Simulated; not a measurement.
# MoSi2N4 monolayer in a perpendicular field

What dipole does a perpendicular field induce in the MoSi2N4 monolayer, and does the gap follow? A positive field points along +c.

Main program and level: unnamed code; plane-wave DFT, PBE-D3(BJ), built-in PAW, in the first sound run; inputs show where later runs differ.

This is a report of a sequence of runs, with most program output left out.

**1. The starting structure**

The cell holds 7 atoms: 4 N, 2 Si and 1 Mo. Its edges and angles: a = 2.920 Å, b = 2.920 Å, c = 24.862 Å, α = 90.0°, β = 90.0°, γ = 120.0°. Vacuum lies along c.

Structure file:

```cif
data_structure
_symmetry_space_group_name_H-M 'P 1'
_symmetry_Int_Tables_number 1
_cell_length_a 2.9200
_cell_length_b 2.9200
_cell_length_c 24.8618
_cell_angle_alpha 90.000
_cell_angle_beta 90.000
_cell_angle_gamma 120.000
_cell_volume 183.58
loop_
_atom_site_label
_atom_site_type_symbol
_atom_site_fract_x
_atom_site_fract_y
_atom_site_fract_z
_atom_site_occupancy
N1 N 0.00000 0.00000 0.36200 1
Si2 Si 0.33333 0.66667 0.38088 1
N3 N 0.33333 0.66667 0.45127 1
Mo4 Mo 0.00000 0.00000 0.50000 1
N5 N 0.33333 0.66667 0.54873 1
Si6 Si 0.33333 0.66667 0.61912 1
N7 N 0.00000 0.00000 0.63800 1
```

**2. Relaxing the slab**

The starting cell is a guess, so the in-plane lattice and the atoms are relaxed first, with the slab cut off from its images along the normal. The program lengthens the vector along the normal by itself, so c and the volume that it reports differ from the typed ones.

File input.yaml:

```yaml
crystal:
  lattice:
    - [2.92, 0.0, 0.0]
    - [-1.46, 2.5287941791, 0.0]
    - [0.0, 0.0, 24.8617906172]
  atoms:
    - { symbol: "N", position: [0.0, 0.0, 0.3620012789] }
    - { symbol: Si, position: [0.3333333333, 0.6666666667, 0.3808829552] }
    - { symbol: "N", position: [0.3333333333, 0.6666666667, 0.4512720927] }
    - { symbol: Mo, position: [0.0, 0.0, 0.5] }
    - { symbol: "N", position: [0.3333333333, 0.6666666667, 0.5487279073] }
    - { symbol: Si, position: [0.3333333333, 0.6666666667, 0.6191170448] }
    - { symbol: "N", position: [0.0, 0.0, 0.6379987211] }
  periodic: [true, true, false]
kpoints:
  mp_grid: { grid: [12, 12, 1] }
hamiltonian:
  xc: pbe
  dispersion: d3bj
scf:
  occupations: { method: fermi_dirac, width: 0.05 }
  convergence: { dr2_threshold: 1.0e-09 }
relax:
  f_tol: 0.004
  max_steps: 90
  cell: {}
output:
  write_potential: true
  write_density: true
  volumetric_format: npy
```

On the command line:

```
> dft run input.yaml --threads 4 --pin off --max-ram 6144MiB --backend cpu --events-out ev --progress --plain --runs-dir out
```

Run time: 33 s. Hardware: 4 threads of Arm Neoverse V2, shared host; peak memory 0.61 GiB; 2.1 min of CPU time.

Step by step:

```
step  energy less that of the first step (eV)  largest force component (eV/Å)  volume (Å³)
   1                                   0.0000                          0.7170       277.08
   2                                  -0.0999                          0.3432       270.35
   3                                  -0.1074                          0.1271       270.83
   4                                  -0.1080                          0.0594       270.94
   5                                  -0.1084                          0.0010       270.69
   6                                  -0.1084                          0.0004       270.73
  7*                                  -0.1040                          0.0006       270.73
   8                                  -0.1040                          0.0002       270.64
  9*                                  -0.1040                          0.0002       270.64
```

Relaxation steps marked * repeat the geometry before them on a plane-wave basis chosen anew for their cell, so energy and pressure can jump there.

The run keeps the 12 symmetry operations that it works with, so distortions that break them were not tested.

```csv
cell as run,before,after,change
a (Å),2.920,2.886,-1.2 %
b (Å),2.920,2.886,-1.2 %
```

The atoms that moved most (Å, along periodic axes as changes of fractional coordinates times the final cell, across vacuum about the mean position):

```
atom     dx     dy      dz  length
  N7  0.000  0.000   0.098   0.098
  N1  0.000  0.000  -0.098   0.098
 Si2  0.000  0.000  -0.043   0.043
 Si6  0.000  0.000   0.043   0.043
  N3  0.000  0.000  -0.042   0.042
  N5  0.000  0.000   0.042   0.042
```

The relaxed structure:

```xyz
7
Lattice="2.8859 0.0000 0.0000 -1.4429 2.4992 0.0000 0.0000 0.0000 37.5236" Properties=species:S:1:pos:R:3
N     0.0000    0.0000    8.9016
Si    0.0000    1.6662    9.4269
N     0.0000    1.6662   11.1777
Mo    0.0000    0.0000   12.4309
N     0.0000    1.6662   13.6841
Si    0.0000    1.6662   15.4349
N     0.0000    0.0000   15.9601
```

This step gave:

```yaml
gap_on_the_k_mesh: 2.040 eV
```

The lattice constant a goes from 2.920 to 2.886 Å.

**3. Atoms held, field 0**

A sawtooth potential applies the field, turning back in the middle of the vacuum. With the dipole correction the typed value is the field outside the slab. The induced dipole is small, so the SCF threshold is tight.

The cell differs from the one that the last finished run ended in (c 37.524 → 25.058 Å).

File input.yaml:

```yaml
crystal:
  lattice:
    - [2.8858652269, 0.0, 0.0]
    - [-1.4429326135, 2.4992325984, 0.0]
    - [0.0, 0.0, 25.0584920446]
  atoms:
    - { symbol: "N", position: [0.0, 0.0, 0.3591596806] }
    - { symbol: Si, position: [0.3333333333, 0.6666666667, 0.3801212571] }
    - { symbol: "N", position: [0.3333333333, 0.6666666667, 0.4499906343] }
    - { symbol: Mo, position: [0.0, 0.0, 0.5] }
    - { symbol: "N", position: [0.3333333333, 0.6666666667, 0.5500093657] }
    - { symbol: Si, position: [0.3333333333, 0.6666666667, 0.6198787429] }
    - { symbol: "N", position: [0.0, 0.0, 0.6408403194] }
kpoints:
  mp_grid: { grid: [18, 18, 1] }
  band_path:
    path: [[0, 0, 0], [0.5, 0, 0], [0.33333333, 0.33333333, 0], [0, 0, 0]]
    npoints: 16
hamiltonian:
  xc: pbe
  dispersion: d3bj
scf:
  occupations: { method: fermi_dirac, width: 0.05 }
  convergence: { dr2_threshold: 1.0e-10 }
efield:
  axis: 3
  dipole_correction: true
  ramp_position: 0.97
  ramp_width: 0.06
  amplitude: 0
output:
  dos: { projected: true, e_range: [-6, 5] }
  bader: true
  write_potential: true
  write_density: true
  volumetric_format: npy
  elf: true
```

Run time: 21 s. Hardware: 4 threads; peak memory 0.56 GiB; 82 s of CPU time.

This step gave:

```
dipole along the normal            : 1.17e-6 e·Å
gap along the path                 : 2.040 eV
smallest direct gap along the path : 2.390 eV
ionisation energy, upper face      : 5.545 eV
electron affinity, upper face      : 3.505 eV
gap, the smaller of path and mesh  : 2.040 eV
```

Running mean over a fixed 2.6 Å (it still follows the layers) of the planar mean; the ramp of the sawtooth is left out. Table of electron's electrostatic potential energy less the Fermi level by z:

```csv
z (Å),electron's electrostatic potential energy less the Fermi level (eV)
3.5,4.51
4.0,4.51
4.5,4.51
5.0,4.51
5.5,4.51
6.0,4.49
6.5,4.42
7.0,4.04
7.5,2.05
8.0,-2.48
8.5,-6.90
9.0,-9.38
9.5,-10.3
10.0,-11.2
10.5,-9.97
11.0,-9.26
11.5,-11.4
12.0,-13.8
12.5,-14.7
13.0,-13.9
13.5,-11.7
14.0,-9.43
14.5,-9.74
15.0,-11.2
15.5,-10.5
16.0,-9.54
16.5,-7.29
17.0,-3.06
17.5,1.62
18.0,3.93
18.5,4.40
19.0,4.49
19.5,4.51
20.0,4.51
20.5,4.51
21.0,4.51
21.5,4.51
```

The density of states has structure finer than the step of the table below, so its rows give means over 0.25 eV, whole bins alone (the curve runs from -6 to 2.99 eV). Peaks (eV: height): -4.590: 6.84, -3.330: 8.21, -3.020: 6.81, -2.090: 7.07, 1.660: 14.7, 1.880: 8.32, 2.520: 8.49.

Table of density of states by energy, zero at the Fermi level of the run, which the smearing sets inside the gap; means over each step:

```csv
energy (eV),density of states (states/eV a cell)
-5.75,3.86
-5.50,2.67
-5.25,2.41
-5.00,2.85
-4.75,2.97
-4.50,4.23
-4.25,4.26
-4.00,3.53
-3.75,4.36
-3.50,3.55
-3.25,6.70
-3.00,3.74
-2.75,1.04
-2.50,0.732
-2.25,0.362
-2.00,4.54
-1.75,1.78
-1.50,0.955
-1.25,0.422
-1.00,0.152
-0.75,0
-0.50,0
-0.25,0
0.00,0
0.25,0
0.50,0
0.75,0
1.00,0.116
1.25,0.453
1.50,1.86
1.75,5.83
2.00,3.26
2.25,5.00
2.50,6.47
2.75,1.24
```

Projected DOS per atom over height of the atomic layer and energy from the Fermi level. Layers: N Si N Mo N Si N from below.

Ten even steps from '_' (0.00 states/eV) to '@' (2.75 states/eV), each cell a mean:
```
______--______
..::..@@..::..
____..**..____
__....##....__
______________
______________
______________
______________
______________
______________
______..______
______==______
______##______
______________
..__::__::__..
==__==..==__==
::__--::--__::
::__--::--__::
::__--::--__::
..__......__..
::__......__::
::__::::::__::
```
Columns: height of the atomic layer (Å) from 9 to 16.1 (not evenly spaced); rows upwards: energy from the Fermi level (eV) from -5.96 to 2.95.

Electronic bands along the path, in eV, zero at the Fermi level of the run, which the smearing sets inside the gap:

```csv
point,band 18,band 19,band 20,band 21,band 22,band 23,band 24,band 25
Γ,-3.34,-3.34,-3.28,-1.03,1.95,1.95,2.25,2.25
halfway,-4.14,-3.76,-3.29,-1.95,1.69,1.86,2.38,3.44
M,-3.40,-3.38,-2.79,-1.97,1.53,1.92,2.33,2.89
halfway,-3.91,-3.15,-2.77,-1.74,1.65,2.52,2.58,3.69
K,-5.00,-3.05,-2.34,-1.38,1.01,2.32,3.16,4.18
halfway,-3.59,-3.49,-3.34,-2.11,1.58,2.19,2.46,3.67
Γ,-3.34,-3.34,-3.28,-1.03,1.95,1.95,2.25,2.25
```

Electrostatic potential energy in the ca plane at fractional y = 0.667, with atoms of Si and N within 0.2 Å of it. With pseudopotentials it is smooth inside the atoms' cores, unlike the true potential.

Ten even steps from '0' (-57 eV) to '9' (7 eV), each cell a mean:
```
99999999999999888999987556899998889999999999
99999999999999888999987556899998888999999999
99999999999998877899988767889987778999999999
99999999999998522587558888646863247999999999
99999999999997200373016887201640015899999999
99999999999997200263016887201640015899999999
99999999999998522586457888645863137899999999
99999999999998766889888777889987678999999999
```
Columns run along c (16.0 Å, from fractional 0.16 to 0.79 of the cell; values clipped at the 3rd and 97th percentile), rows up along a (2.9 Å). Atoms in or near the plane, at fractional coordinates: Si at (0.38, 0.33), N at (0.45, 0.33), N at (0.55, 0.33), Si at (0.62, 0.33).

ELF in the ca plane at fractional y = 0.667, with atoms of Si and N within 0.2 Å of it. It is the smooth field of the valence electrons, not physical close to the nuclei.

Ten even steps from '0' (0.00) to '9' (0.87), each cell a mean:
```
00000000000000000135788731122135311211268876
00000000000000000135788731111135411110267876
00000000000000000024688632466423236653368875
00000000000000000002465336888841278887335652
00000000000000000001221239954851485499522221
00000000000000000001211249943751484399522121
00000000000000000002454237888841388888424542
00000000000000000024678633577422247753368864
```
Columns run along c (16.0 Å, from fractional 0.05 to 0.69 of the cell), rows up along a (2.9 Å). Atoms in or near the plane, at fractional coordinates: Si at (0.38, 0.33), N at (0.45, 0.33), N at (0.55, 0.33), Si at (0.62, 0.33).

Valence density in the ca plane at fractional y = 0.667, with atoms of Si and N within 0.2 Å of it. It is the smooth field of the valence electrons, not physical close to the nuclei.

Ten steps, logarithmic in the rise over the least value, from '0' (0.0 e/Å³) to '9' (3.5 e/Å³), each cell a mean:
```
00000000000235665333445776543334666421000000
00000000000245665333445776443334666421000000
00000000000135665445566666665445565421000000
00000000000134554567886556788654555320000000
00000000000124433579997557999864344310000000
00000000000124433579998557999864244310000000
00000000000134554567887556888654555320000000
00000000000135665445666666665445565421000000
```
Columns run along c (16.0 Å, from fractional 0.16 to 0.79 of the cell), rows up along a (2.9 Å). Atoms in or near the plane, at fractional coordinates: Si at (0.38, 0.33), N at (0.45, 0.33), N at (0.55, 0.33), Si at (0.62, 0.33).

The gap is 2.04 eV, with the valence edge 5.54 eV and the conduction edge 3.50 eV under the upper vacuum level.

**4. Single point, field 0.1 V/Å**

input.yaml, as its differences from that of step 3:

```diff
@@ -29,6 +29,4 @@
   ramp_width: 0.06
-  amplitude: 0
+  amplitude: 0.1
 output:
-  dos: { projected: true, e_range: [-6, 5] }
-  bader: true
   write_potential: true
@@ -36,2 +34 @@
   volumetric_format: npy
-  elf: true
```

The job ended after 11 s (4 threads; peak memory 0.54 GiB; 43 s of CPU time).

The dipole is 0.0314 e·Å, and the gap 2.040 eV.

**5. Single point, field -0.1 V/Å**

input.yaml, as its differences from that of step 4:

```diff
@@ -29,3 +29,3 @@
   ramp_width: 0.06
-  amplitude: 0.1
+  amplitude: -0.1
 output:
```

Elapsed: 11 s, on 4 threads; peak memory 0.54 GiB; 43 s of CPU time.

The dipole is -0.0314 e·Å, and the gap 2.040 eV.

**6. Single point, field 0.2 V/Å**

input.yaml, as its differences from that of step 5:

```diff
@@ -29,3 +29,3 @@
   ramp_width: 0.06
-  amplitude: -0.1
+  amplitude: 0.2
 output:
```

The job ended after 11 s (4 threads; peak memory 0.54 GiB).

The dipole is 0.0627 e·Å, and the gap 2.040 eV.

**7. Atoms held, field -0.2 V/Å**

input.yaml, as its differences from that of step 6:

```diff
@@ -29,3 +29,3 @@
   ramp_width: 0.06
-  amplitude: 0.2
+  amplitude: -0.2
 output:
```

Elapsed: 11 s, on 4 threads; peak memory 0.54 GiB.

The dipole is -0.0627 e·Å, and the gap 2.040 eV.

**8. Atoms held, field 0.35 V/Å**

input.yaml, as its differences from that of step 7:

```diff
@@ -29,4 +29,6 @@
   ramp_width: 0.06
-  amplitude: -0.2
+  amplitude: 0.35
 output:
+  dos: { projected: true, e_range: [-6, 5] }
+  bader: true
   write_potential: true
@@ -34 +36,2 @@
   volumetric_format: npy
+  elf: true
```

Run time: 23 s. Hardware: 4 threads; peak memory 0.55 GiB.

The dipole is 0.110 e·Å, and the gap 2.039 eV.

**9. Response, atoms held**

This step: plane-wave DFT, PBE-D3(BJ), built-in PAW; response to a field along the normal, atoms held.

The dipoles give the slope, and the difference of two potentials shows where the field is screened.

Numbers from this step:

```yaml
equivalent_conductor_thickness_p_eps_0ae: 7.868 Å
distance_between_the_outer_atoms: 7.058 Å
```

The dipole of the cell by applied field:

| applied field (V/Å) | dipole of the cell (e·Å) |
| --- | --- |
| -0.200 | -0.0627 |
| -0.100 | -0.0314 |
| 0.000 | 1.2e-6 |
| 0.100 | 0.0314 |
| 0.200 | 0.0627 |
| 0.350 | 0.110 |

Local field over the applied field, running mean. From the potentials at -0.1 and 0.1 V/Å; running mean over 2.5 Å. The local field over applied field by z:

| z (Å) | local field over applied field |
| --- | --- |
| 4.5 | 1.000 |
| 5.0 | 0.998 |
| 5.5 | 0.995 |
| 6.0 | 0.983 |
| 6.5 | 0.949 |
| 7.0 | 0.868 |
| 7.5 | 0.726 |
| 8.0 | 0.562 |
| 8.5 | 0.400 |
| 9.0 | 0.286 |
| 9.5 | 0.213 |
| 10.0 | 0.182 |
| 10.5 | 0.163 |
| 11.0 | 0.148 |
| 11.5 | 0.108 |
| 12.0 | 0.0749 |
| 12.5 | 0.0593 |
| 13.0 | 0.0723 |
| 13.5 | 0.103 |
| 14.0 | 0.144 |
| 14.5 | 0.162 |
| 15.0 | 0.180 |
| 15.5 | 0.207 |
| 16.0 | 0.275 |
| 16.5 | 0.384 |
| 17.0 | 0.542 |
| 17.5 | 0.708 |
| 18.0 | 0.854 |
| 18.5 | 0.943 |
| 19.0 | 0.981 |
| 19.5 | 0.994 |
| 20.0 | 0.998 |
| 20.5 | 1.000 |
| 21.0 | 1.000 |

The induced electron density oscillates, so the rows of the table below give means over windows of 0.5 Å about each position, cut where the curve ends. Its maxima inside the range that stand out by 2 % of the span (Å: e/Å³ per V/Å): 8.21: 0.00387, 9.19: 0.00126, 10.58: 0.00148, 11.28: 0.00133, 13.23: 3.3e-4, 14.06: -2.7e-4, 15.31: 0.00221, 16.15: -4.9e-4. Its minima: 8.91: 4.9e-4, 9.74: -0.00221, 11.00: 2.7e-4, 11.83: -3.3e-4, 13.78: -0.00133, 14.48: -0.00148, 15.87: -0.00126, 16.84: -0.00387.

Electrons, planar mean, per unit field. Table of induced electron density by z; means over each step:

z (Å), induced electron density (e/Å³ per V/Å) and a bar from the least value:
```
      4.5    0.00000 ###############
      5.0    0.00001 ###############
      5.5    0.00002 ###############
      6.0    0.00007 ################
      6.5    0.00024 ################
      7.0    0.00071 ##################
      7.5    0.00185 #######################
      8.0    0.00342 ##############################
      8.5    0.00258 ##########################
      9.0    0.00086 ###################
      9.5   -0.00093 ###########
     10.0   -0.00085 ############
     10.5    0.00123 #####################
     11.0    0.00067 ##################
     11.5    0.00064 ##################
     12.0   -0.00017 ###############
     12.5    0.00000 ###############
     13.0    0.00014 ################
     13.5   -0.00048 #############
     14.0   -0.00070 ############
     14.5   -0.00126 ##########
     15.0    0.00054 ##################
     15.5    0.00126 #####################
     16.0   -0.00086 ############
     16.5   -0.00224 ######
     17.0   -0.00355 
     17.5   -0.00202 #######
     18.0   -0.00081 ############
     18.5   -0.00027 ##############
     19.0   -0.00009 ###############
     19.5   -0.00003 ###############
     20.0   -0.00001 ###############
     20.5    0.00000 ###############
     21.0    0.00000 ###############
```

The smaller of the gaps on the path and on the k-mesh, counted as 0 under 0.03 eV. The gap stays at 2.04 eV for applied field from -0.2 to 0.35 V/Å.

By hand: between -0.1 and 0.1 V/Å the dipole changes by 0.06272 e·Å, a slope of 0.3136 e·Å²/V. A perfect conductor of thickness t has p = ε₀AEt, so t = 180.95 × 0.3136 / 7.212 = 7.87 Å (e/ε₀ = 180.95 V·Å, A in Å²).

The induced dipole is that of a conductor 7.87 Å thick.

**10. Field on, atoms free, field 0.1 V/Å**

This step: plane-wave DFT, PBE-D3(BJ), built-in PAW.

Now the atoms may follow the field. A weak field makes forces of meV/Å to tens of meV/Å, so the force tolerance is set well below the usual one.

input.yaml, as its differences from that of step 8:

```diff
@@ -14,6 +14,3 @@
 kpoints:
-  mp_grid: { grid: [18, 18, 1] }
-  band_path:
-    path: [[0, 0, 0], [0.5, 0, 0], [0.33333333, 0.33333333, 0], [0, 0, 0]]
-    npoints: 16
+  mp_grid: { grid: [12, 12, 1] }
 hamiltonian:
@@ -29,6 +26,7 @@
   ramp_width: 0.06
-  amplitude: 0.35
+  amplitude: 0.1
+relax:
+  f_tol: 0.001
+  max_steps: 60
 output:
-  dos: { projected: true, e_range: [-6, 5] }
-  bader: true
   write_potential: true
@@ -36,2 +34 @@
   volumetric_format: npy
-  elf: true
```

It took 12 s on 4 threads; peak memory 0.46 GiB; 45 s of CPU time.

Hardly anything moved in the relaxation; the energy changed by under 0.2 meV an atom.

Numbers from this step:

* gap on the k-mesh: 2.040 eV
* dipole along the normal: 0.03382 e·Å

The relaxation took 5 steps and lowered the energy by 1.2e-4 eV; the largest force on the free atoms ends at 1.2e-5 eV/Å.

The dipole is 0.0338 e·Å, and the gap on the mesh 2.040 eV.

**11. Relaxing in the field, field -0.1 V/Å**

The opposite sign, again from the field-free geometry; the difference of the two cancels what relaxes without a field.

input.yaml, as its differences from that of step 10:

```diff
@@ -26,3 +26,3 @@
   ramp_width: 0.06
-  amplitude: 0.1
+  amplitude: -0.1
 relax:
```

The job ended after 11 s (4 threads; peak memory 0.46 GiB; 41 s of CPU time).

Hardly anything moved in the relaxation; the energy changed by under 0.2 meV an atom.

Numbers from this step:

| Quantity | Value |
| --- | --- |
| dipole along the normal | -0.03382 e·Å |

The relaxation took 5 steps and lowered the energy by 1.2e-4 eV; the largest force on the free atoms ends at 1.4e-5 eV/Å.

The dipole is -0.0338 e·Å, and the gap on the mesh 2.040 eV.

[end of part 1 of 2]

[Logs are printed without paths, hosts, clocks, repeated set-up lines and the standing remarks that a program may print on its own settings, such as how far it seeks lower states.]

[Hosts, paths, dates, database ids (printed as entryN), source tags and the programs' standing remarks are cut or masked in the printed files.]

[Maps of the electrostatic potential energy from the program leave out the sawtooth potential of an applied field or a dipole correction, so their vacuum need not be flat; planar profiles and work functions include it.]

[The density of states shown here was stored with 400 of the rows of the run's finer table, so its peaks can read low, often by over a quarter, or be missed, and its means over a window can be off by a tenth or more.]
